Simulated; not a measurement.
Computed results, one entry a study.

```cif
data_sbscl
_symmetry_space_group_name_H-M 'P 1'
_symmetry_Int_Tables_number 1
_cell_length_a 3.8923
_cell_length_b 3.8923
_cell_length_c 21.1936
_cell_angle_alpha 90.000
_cell_angle_beta 90.000
_cell_angle_gamma 120.000
_cell_volume 278.07
loop_
_atom_site_label
_atom_site_type_symbol
_atom_site_fract_x
_atom_site_fract_y
_atom_site_fract_z
_atom_site_occupancy
Cl1 Cl 0.66667 0.33333 0.42466 1
Sb2 Sb 0.00000 0.00000 0.50775 1
S3 S 0.33333 0.66667 0.57534 1
_calc_subject '1T-SbSCl monolayer in a perpendicular field'
_calc_method 'plane-wave DFT, PBE-D3(BJ), built-in PAW (and 3 further levels or steps)'
_calc_program 'unnamed code'
_calc_settings_of_one_run 'cutoff 420 eV, 12×12×1 k-mesh, smearing width 0.02585 eV, 1 layers, stack 1T-SbSCl monolayer'
_calc_cost '11 runs, 2.3 min in all on 2 threads of Intel Xeon 6975P-C (Granite Rapids), shared host (the runs of this entry)'
_calc_notes 'The program’s warnings: xc potential rough in thin density. Semilocal functionals give gaps that are too small, and excitons are not included. The field series itself is without spin-orbit coupling.'
_calc_gap_without_field '1.48 eV'
_calc_ionisation_energy_upper_face '6.17 eV'
_calc_electron_affinity_upper_face '4.70 eV'
_calc_step_between_the_vacuum_levels '-0.468 eV'
_calc_equivalent_conductor_thickness_atoms_held '4.75 Å'
_calc_largest_split_over_2k_that_stays_linear_in_k_at_0p1_v_a '0.465 eV Å'
```

[Logs are printed without paths, hosts, clocks, repeated set-up lines and the standing remarks that a program may print on its own settings, such as how far it seeks lower states.]

[Hosts, paths, dates, database ids (printed as entryN), source tags and the programs' standing remarks are cut or masked in the printed files.]

[Maps of the electrostatic potential energy from the program leave out the sawtooth potential of an applied field or a dipole correction, so their vacuum need not be flat; planar profiles and work functions include it.]
